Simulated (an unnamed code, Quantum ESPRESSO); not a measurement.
# Zn(0001), 4 layers: capacitance across a vacuum gap, part 5 of 6

Wanted: the capacitance of Zn(0001), 4 layers by the effective screening medium.

Quantum ESPRESSO 7.5; plane-wave DFT, PBEsol, GBRV ultrasoft pseudopotentials; geometry by the unnamed code with PAW datasets.

So far. Step 11 (Self-consistent run: constant Fermi level -5.0 eV): Gauss's law asks for a slope of 180.95 q/A = 0.295 eV/Å in the gap; the run gives 0.296.

## (12) SCF with pw.x: between two electrodes with a field of 0.002 Ry/bohr

bc2 puts electrodes at both ends of the cell; esm_efield times the cell length sets the bias between them, and the slab stays neutral.

Input file bc2.in:

```
&control
  prefix = 'bc2'
  outdir = './out'
  pseudo_dir = './pseudo'
  calculation = 'scf'
  tprnfor = .true.
/
&system
  ibrav = 0
  nat = 4
  ntyp = 1
  ecutwfc = 40
  ecutrho = 200
  occupations = 'smearing'
  smearing = 'mv'
  degauss = 0.02
  assume_isolated = 'esm'
  esm_bc = 'bc2'
  esm_efield = 0.002
/
&electrons
  conv_thr = 1e-07
  mixing_beta = 0.4
  electron_maxstep = 120
  mixing_mode = 'local-TF'
/
ATOMIC_SPECIES
  Zn  65.3800  zn_pbesol_v1.uspp.F.UPF
CELL_PARAMETERS angstrom
  2.66000000001928 0.00000000000000 0.00000000000000
  1.33000000000964 2.30362757408330 0.00000000000000
  0.00000000000000 0.00000000000000 22.40544000000000
ATOMIC_POSITIONS crystal
  Zn  0.666666666667 0.666666666667 -0.165665467059
  Zn  0.000000000000 0.000000000000 -0.055492223359
  Zn  0.666666666667 0.666666666667 0.054725229783
  Zn  -0.000000000000 0.000000000000 0.165665467059
K_POINTS automatic
  12 12 1 0 0 0
```

Launch:

```sh
> OMP_NUM_THREADS=1 mpirun -n 4 pw.x -nk 4 -in bc2.in > bc2.out
```

The program printed:

```text
[banner, memory and clock lines left out]
Program PWSCF v.7.5 starts
[citation notice left out]

[...]
Message from routine setup:
[...]
bravais-lattice index     =            0
     lattice parameter (alat)  =       5.0267  a.u.
     unit-cell volume          =     926.4969 (a.u.)^3
     number of atoms/cell      =            4
     number of atomic types    =            1
     number of electrons       =        80.00
     number of Kohn-Sham states=           48
     kinetic-energy cutoff     =      40.0000  Ry
     charge density cutoff     =     200.0000  Ry
     scf convergence threshold =      1.0E-07
     mixing beta               =       0.4000
     number of iterations used =            8  local-TF  mixing
     Exchange-correlation= SLA  PW   PSX  PSC
                           (   1   4  10   8   0   0   0)

     Effective Screening Medium Method
     Boundary Conditions: Metal-Slab-Metal
     total charge in unit cell        =   0.0000
     field strength                   =   0.0020 Ry/a.u.
     grid points for fit at edges     =        4

[...]
PseudoPot. # 1 for Zn read from file:
     ./pseudo/zn_pbesol_v1.uspp.F.UPF
     Pseudo is Ultrasoft, Zval = 20.0
     Generated by new atomic code, or converted to UPF format
     Using radial grid of  943 points,  6 beta functions with:
                l(1) =   0
                l(2) =   0
                l(3) =   1
                l(4) =   1
                l(5) =   2
                l(6) =   2
     Q(r) pseudized with  8 coefficients,  rinner =    1.100   1.100   1.100
                                                       1.100   1.100

     atomic species   valence    mass     pseudopotential
     Zn               20.00    65.38000     Zn( 1.00)

      6 Sym. Ops. (no inversion) found

[...]
number of k points=    19  Marzari-Vanderbilt smearing, width (Ry)=  0.0200
[...]
Dense  grid:    44267 G-vectors     FFT dimensions: (  24,  24, 192)

     Smooth grid:    31629 G-vectors     FFT dimensions: (  24,  24, 180)

     Initial potential from superposition of free atoms

     starting charge      79.9995, renormalised to      80.0000

     negative rho (up, down):  5.360E-04 0.000E+00
     Starting wfcs are   52 randomized atomic wfcs

     Self-consistent Calculation

     iteration #  1     ecut=    40.00 Ry     beta= 0.40
     Davidson diagonalization with overlap
     c_bands:  2 eigenvalues not converged
     c_bands:  1 eigenvalues not converged
     ethr =  1.00E-02,  avg # of iterations = 10.5

     Threshold (ethr) on eigenvalues was too large:
     Diagonalizing with lowered threshold

     Davidson diagonalization with overlap
     c_bands:  3 eigenvalues not converged
     c_bands:  2 eigenvalues not converged
     c_bands:  2 eigenvalues not converged
     c_bands:  1 eigenvalues not converged
     ethr =  1.43E-04,  avg # of iterations = 16.6

     negative rho (up, down):  4.482E-04 0.000E+00

     total energy              =   -1844.93012636 Ry
     estimated scf accuracy    <       0.13366769 Ry

     iteration #  2     ecut=    40.00 Ry     beta= 0.40
[...]
negative rho (up, down):  4.563E-04 0.000E+00

[...]
total energy              =   -1844.91837747 Ry
     estimated scf accuracy    <       0.05292674 Ry

     iteration #  3     ecut=    40.00 Ry     beta= 0.40
[...]
negative rho (up, down):  4.733E-04 0.000E+00

[...]
total energy              =   -1844.92724701 Ry
     estimated scf accuracy    <       0.00664982 Ry

     iteration #  4     ecut=    40.00 Ry     beta= 0.40
[...]
c_bands:  2 eigenvalues not converged
     c_bands:  4 eigenvalues not converged
[...]
negative rho (up, down):  3.934E-04 0.000E+00

[...]
total energy              =   -1844.92976143 Ry
     estimated scf accuracy    <       0.00317686 Ry

     iteration #  5     ecut=    40.00 Ry     beta= 0.40
[...]
c_bands:  1 eigenvalues not converged
     c_bands:  2 eigenvalues not converged
[...]
negative rho (up, down):  3.061E-04 0.000E+00

[...]
total energy              =   -1844.93078409 Ry
     estimated scf accuracy    <       0.00168868 Ry

     iteration #  6     ecut=    40.00 Ry     beta= 0.40
[...]
c_bands:  1 eigenvalues not converged
[...]
negative rho (up, down):  2.487E-04 0.000E+00

[...]
total energy              =   -1844.93127256 Ry
     estimated scf accuracy    <       0.00020571 Ry

[...]
iteration # 10     ecut=    40.00 Ry     beta= 0.40
[...]
negative rho (up, down):  3.521E-04 0.000E+00

[...]
total energy              =   -1844.93131064 Ry
     estimated scf accuracy    <       0.00000470 Ry

     iteration # 11     ecut=    40.00 Ry     beta= 0.40
[...]
negative rho (up, down):  4.116E-04 0.000E+00

[...]
total energy              =   -1844.93122987 Ry
     estimated scf accuracy    <       0.00000105 Ry

     iteration # 12     ecut=    40.00 Ry     beta= 0.40
[...]
negative rho (up, down):  4.171E-04 0.000E+00

[...]
total energy              =   -1844.93122094 Ry
     estimated scf accuracy    <       0.00000015 Ry

     iteration # 13     ecut=    40.00 Ry     beta= 0.40
[...]
negative rho (up, down):  4.428E-04 0.000E+00

[...]
End of self-consistent calculation

          k = 0.0000 0.0000 0.0000 (  3913 PWs)   bands (ev):

  -129.8511-129.8451-129.6485-129.6464 -84.1644 -84.1555 -84.1459 -84.1459
   -84.1401 -84.1401 -83.9704 -83.9681 -83.9408 -83.9408 -83.9389 -83.9389
   -13.7297 -12.8721 -12.1852 -12.1220 -11.4139 -11.2358 -11.2358 -11.2107
   -11.2107 -11.1837 -11.0159 -11.0159 -11.0148 -11.0148 -10.7962 -10.7962
   -10.6952 -10.6952 -10.5288 -10.5288 -10.5247 -10.5247 -10.2962  -8.2360
    -6.0632  -3.0229  -0.6051   0.2515   0.5818   2.2666   2.6220   5.4059

          k = 0.0000 0.0962 0.0000 (  3913 PWs)   bands (ev):

  -129.8509-129.8449-129.6483-129.6463 -84.1641 -84.1554 -84.1479 -84.1464
   -84.1420 -84.1406 -83.9702 -83.9679 -83.9427 -83.9413 -83.9408 -83.9394
   -13.5256 -12.6831 -12.0523 -12.0240 -11.3960 -11.2614 -11.2384 -11.1994
   -11.1883 -11.1645 -11.0426 -11.0400 -10.9721 -10.9684 -10.8590 -10.8083
   -10.7868 -10.7004 -10.5905 -10.5620 -10.5349 -10.5294 -10.0721  -8.0853
    -5.7914  -2.8219  -0.4146   0.4464   0.7786   2.4656   2.8146   5.6040

[...]
the Fermi energy is    -3.3907 ev

!    total energy              =   -1844.93118598 Ry
     estimated scf accuracy    <       0.00000003 Ry
     smearing contrib. (-TS)   =      -0.00134372 Ry
     internal energy E=F+TS    =   -1844.92984226 Ry

     The total energy is F=E-TS. E is the sum of the following terms:
     one-electron contribution =  -56950.00293866 Ry
     hartree contribution      =   28453.81896482 Ry
     xc contribution           =    -166.75813348 Ry
     ewald contribution        =   26818.01226506 Ry

     convergence has been achieved in  13 iterations

     Forces acting on atoms (cartesian axes, Ry/au):

     atom    1 type  1   force =     0.00000000    0.00000000    0.00510924
     atom    2 type  1   force =     0.00000000    0.00000000    0.00091985
     atom    3 type  1   force =     0.00000000    0.00000000   -0.00018903
     atom    4 type  1   force =     0.00000000    0.00000000   -0.00592350

     Total force =     0.007879     Total SCF correction =     0.000412

[...]
```

This step gave:

- Fermi energy: -3.391 eV
- slope of the potential below: -0.09565 eV/Å
- vacuum line at the lower end of the cell, over the Fermi level: 4.543 eV
- slope of the potential above: -0.09542 eV/Å
- vacuum line at the upper end of the cell, over the Fermi level: 3.391 eV

Electrostatic potential energy of an electron; zero at the Fermi level. Table of potential energy, planar mean by z:

```csv
z (Å),"potential energy, planar mean (eV)"
-11.0,4.52
-10.5,4.48
-10.0,4.43
-9.5,4.38
-9.0,4.33
-8.5,4.28
-8.0,4.24
-7.5,4.19
-7.0,4.13
-6.5,4.07
-6.0,3.94
-5.5,3.59
-5.0,2.38
-4.5,-2.01
-4.0,-12.7
-3.5,-14.0
-3.0,-3.87
-2.5,0.583
-2.0,-2.87
-1.5,-13.5
-1.0,-13.7
-0.5,-3.26
0.0,0.590
0.5,-3.58
1.0,-13.9
1.5,-13.2
2.0,-2.55
2.5,0.657
3.0,-3.86
3.5,-14.0
4.0,-12.7
4.5,-2.02
5.0,2.34
5.5,3.50
6.0,3.77
6.5,3.81
7.0,3.78
7.5,3.74
8.0,3.70
8.5,3.65
9.0,3.60
9.5,3.55
10.0,3.51
10.5,3.46
11.0,3.41
```

The set field of 0.051 V/Å over 22.4 Å is a bias of 1.15 V; the two ends of the cell differ by 1.15 eV. The slope in the vacuum is 0.095 eV/Å in size, more than the set field, because the slab carries little of the drop.

## (13) Self-consistent run, with smearing = fd, degauss = 0.005, mixing_beta = 0.2 and electron_maxstep = 60

How much does a setting matter? One run is repeated with a change.

Input file q3.w0.in:

```
&control
  prefix = 'q3.w0'
  outdir = './out'
  pseudo_dir = './pseudo'
  calculation = 'scf'
  tprnfor = .true.
/
&system
  ibrav = 0
  nat = 4
  ntyp = 1
  ecutwfc = 40
  ecutrho = 200
  occupations = 'smearing'
  smearing = 'fd'
  degauss = 0.005
  assume_isolated = 'esm'
  esm_bc = 'bc3'
  tot_charge = 0.0092
/
&electrons
  conv_thr = 1e-08
  mixing_beta = 0.2
  electron_maxstep = 60
  mixing_mode = 'local-TF'
/
ATOMIC_SPECIES
  Zn  65.3800  zn_pbesol_v1.uspp.F.UPF
CELL_PARAMETERS angstrom
  2.66000000001928 0.00000000000000 0.00000000000000
  1.33000000000964 2.30362757408330 0.00000000000000
  0.00000000000000 0.00000000000000 22.40544000000000
ATOMIC_POSITIONS crystal
  Zn  0.666666666667 0.666666666667 -0.054085422213
  Zn  0.000000000000 0.000000000000 0.056087821487
  Zn  0.666666666667 0.666666666667 0.166305274629
  Zn  -0.000000000000 0.000000000000 0.277245511906
K_POINTS automatic
  12 12 1 0 0 0
```

Launch:

```sh
> OMP_NUM_THREADS=1 mpirun -n 4 pw.x -nk 4 -in q3.w0.in > q3.w0.out
```

The program printed:

```text
[banner, memory and clock lines left out]
Program PWSCF v.7.5 starts
[citation notice left out]

[...]
Message from routine setup:
[...]
bravais-lattice index     =            0
     lattice parameter (alat)  =       5.0267  a.u.
     unit-cell volume          =     926.4969 (a.u.)^3
     number of atoms/cell      =            4
     number of atomic types    =            1
     number of electrons       =        79.99
     number of Kohn-Sham states=           48
     kinetic-energy cutoff     =      40.0000  Ry
     charge density cutoff     =     200.0000  Ry
     scf convergence threshold =      1.0E-08
     mixing beta               =       0.2000
     number of iterations used =            8  local-TF  mixing
     Exchange-correlation= SLA  PW   PSX  PSC
                           (   1   4  10   8   0   0   0)

     Effective Screening Medium Method
     Boundary Conditions: Vacuum-Slab-Metal
     total charge in unit cell        =   0.0092
     grid points for fit at edges     =        4

[...]
PseudoPot. # 1 for Zn read from file:
     ./pseudo/zn_pbesol_v1.uspp.F.UPF
     Pseudo is Ultrasoft, Zval = 20.0
     Generated by new atomic code, or converted to UPF format
     Using radial grid of  943 points,  6 beta functions with:
                l(1) =   0
                l(2) =   0
                l(3) =   1
                l(4) =   1
                l(5) =   2
                l(6) =   2
     Q(r) pseudized with  8 coefficients,  rinner =    1.100   1.100   1.100
                                                       1.100   1.100

     atomic species   valence    mass     pseudopotential
     Zn               20.00    65.38000     Zn( 1.00)

      6 Sym. Ops. (no inversion) found

[...]
number of k points=    19  Fermi-Dirac smearing, width (Ry)=  0.0050
[...]
Dense  grid:    44267 G-vectors     FFT dimensions: (  24,  24, 192)

     Smooth grid:    31629 G-vectors     FFT dimensions: (  24,  24, 180)

     Initial potential from superposition of free atoms

     starting charge      79.9995, renormalised to      79.9908

     negative rho (up, down):  5.368E-04 0.000E+00
     Starting wfcs are   52 randomized atomic wfcs

     Self-consistent Calculation

     iteration #  1     ecut=    40.00 Ry     beta= 0.20
     Davidson diagonalization with overlap
     c_bands:  2 eigenvalues not converged
     c_bands:  2 eigenvalues not converged
     ethr =  1.00E-02,  avg # of iterations =  9.9

     Threshold (ethr) on eigenvalues was too large:
     Diagonalizing with lowered threshold

     Davidson diagonalization with overlap
     c_bands:  5 eigenvalues not converged
     c_bands:  3 eigenvalues not converged
     c_bands:  1 eigenvalues not converged
     ethr =  2.55E-04,  avg # of iterations = 13.6

     negative rho (up, down):  4.404E-04 0.000E+00

     total energy              =   -1844.94041941 Ry
     estimated scf accuracy    <       0.21671231 Ry

     iteration #  2     ecut=    40.00 Ry     beta= 0.20
[...]
negative rho (up, down):  5.635E-04 0.000E+00

[...]
total energy              =   -1844.90946176 Ry
     estimated scf accuracy    <       0.14821409 Ry

     iteration #  3     ecut=    40.00 Ry     beta= 0.20
[...]
negative rho (up, down):  4.624E-04 0.000E+00

[...]
total energy              =   -1844.93109605 Ry
     estimated scf accuracy    <       0.01056842 Ry

     iteration #  4     ecut=    40.00 Ry     beta= 0.20
[...]
c_bands:  1 eigenvalues not converged
     c_bands:  1 eigenvalues not converged
     c_bands:  3 eigenvalues not converged
[...]
negative rho (up, down):  2.839E-04 0.000E+00

[...]
total energy              =   -1844.93487629 Ry
     estimated scf accuracy    <       0.00771368 Ry

     iteration #  5     ecut=    40.00 Ry     beta= 0.20
[...]
c_bands:  1 eigenvalues not converged
     c_bands:  2 eigenvalues not converged
[...]
negative rho (up, down):  2.559E-04 0.000E+00

[...]
total energy              =   -1844.93642875 Ry
     estimated scf accuracy    <       0.00057123 Ry

     iteration #  6     ecut=    40.00 Ry     beta= 0.20
[...]
c_bands:  2 eigenvalues not converged
[...]
negative rho (up, down):  3.208E-04 0.000E+00

[...]
total energy              =   -1844.93791229 Ry
     estimated scf accuracy    <       0.00091862 Ry

[...]
iteration # 18     ecut=    40.00 Ry     beta= 0.20
[...]
negative rho (up, down):  4.250E-04 0.000E+00

[...]
total energy              =   -1844.92901597 Ry
     estimated scf accuracy    <       0.00000080 Ry

     iteration # 19     ecut=    40.00 Ry     beta= 0.20
[...]
negative rho (up, down):  4.390E-04 0.000E+00

[...]
total energy              =   -1844.92897517 Ry
     estimated scf accuracy    <       0.00000048 Ry

     iteration # 20     ecut=    40.00 Ry     beta= 0.20
[...]
negative rho (up, down):  4.481E-04 0.000E+00

[...]
total energy              =   -1844.92895300 Ry
     estimated scf accuracy    <       0.00000014 Ry

     iteration # 21     ecut=    40.00 Ry     beta= 0.20
[...]
negative rho (up, down):  4.511E-04 0.000E+00

[...]
End of self-consistent calculation

          k = 0.0000 0.0000 0.0000 (  3913 PWs)   bands (ev):

  -131.3679-131.3569-131.1709-131.1539 -85.6815 -85.6688 -85.6624 -85.6624
   -85.6513 -85.6513 -85.4924 -85.4757 -85.4633 -85.4633 -85.4464 -85.4464
   -15.2446 -14.3859 -13.7001 -13.6355 -12.9292 -12.7502 -12.7502 -12.7233
   -12.7233 -12.6983 -12.5390 -12.5390 -12.5218 -12.5218 -12.3112 -12.3112
   -12.2096 -12.2096 -12.0493 -12.0493 -12.0339 -12.0339 -11.8084  -9.7412
    -7.5625  -4.5058  -1.9903  -1.0875  -0.8494   0.9154   1.1582   3.9325

          k = 0.0000 0.0962 0.0000 (  3913 PWs)   bands (ev):

  -131.3677-131.3567-131.1707-131.1537 -85.6812 -85.6687 -85.6643 -85.6629
   -85.6532 -85.6518 -85.4922 -85.4755 -85.4653 -85.4638 -85.4484 -85.4469
   -15.0406 -14.1969 -13.5683 -13.5366 -12.9113 -12.7758 -12.7513 -12.7138
   -12.7027 -12.6771 -12.5649 -12.5478 -12.4941 -12.4765 -12.3738 -12.3233
   -12.3015 -12.2149 -12.1070 -12.0748 -12.0547 -12.0392 -11.5841  -9.5910
    -7.2910  -4.3043  -1.8003  -0.8925  -0.6523   1.1145   1.3505   4.1309

[...]
the Fermi energy is    -4.9246 ev

!    total energy              =   -1844.92895126 Ry
     estimated scf accuracy    <          7.8E-09 Ry
     smearing contrib. (-TS)   =      -0.00137650 Ry
     internal energy E=F+TS    =   -1844.92757475 Ry

     The total energy is F=E-TS. E is the sum of the following terms:
     one-electron contribution = -100087.91009637 Ry
     hartree contribution      =   50018.31550772 Ry
     xc contribution           =    -166.75433427 Ry
     ewald contribution        =   48391.42134817 Ry

     convergence has been achieved in  21 iterations

     Forces acting on atoms (cartesian axes, Ry/au):

     atom    1 type  1   force =     0.00000000    0.00000000    0.00491502
     atom    2 type  1   force =     0.00000000    0.00000000    0.00091906
     atom    3 type  1   force =     0.00000000    0.00000000   -0.00014422
     atom    4 type  1   force =    -0.00000000   -0.00000000   -0.00521903

     Total force =     0.007229     Total SCF correction =     0.000700

[...]
```

Beside the run it was changed from:

```csv
quantity,this run,unchanged run,difference
"vacuum line at the upper end of the cell, over the Fermi level (eV)",4.925,4.917,0.0076
"vacuum line at the lower end of the cell, over the Fermi level (eV)",3.990,3.987,0.0032
SCF iterations,21,15,
```

This run starts from superposed atoms, the unchanged one from a saved density, so their iteration counts don't compare.

Levels move by up to 8 meV, which is small.

(Continued in part 6 of 6.)

[Logs are printed without paths, hosts, clocks, repeated set-up lines and the standing remarks that a program may print on its own settings, such as how far it seeks lower states.]

[Hosts, paths, dates, database ids (printed as entryN), source tags and the programs' standing remarks are cut or masked in the printed files.]

[Maps of the electrostatic potential energy from the unnamed code leave out the sawtooth potential of an applied field or a dipole correction, so their vacuum need not be flat; planar profiles and work functions include it.]
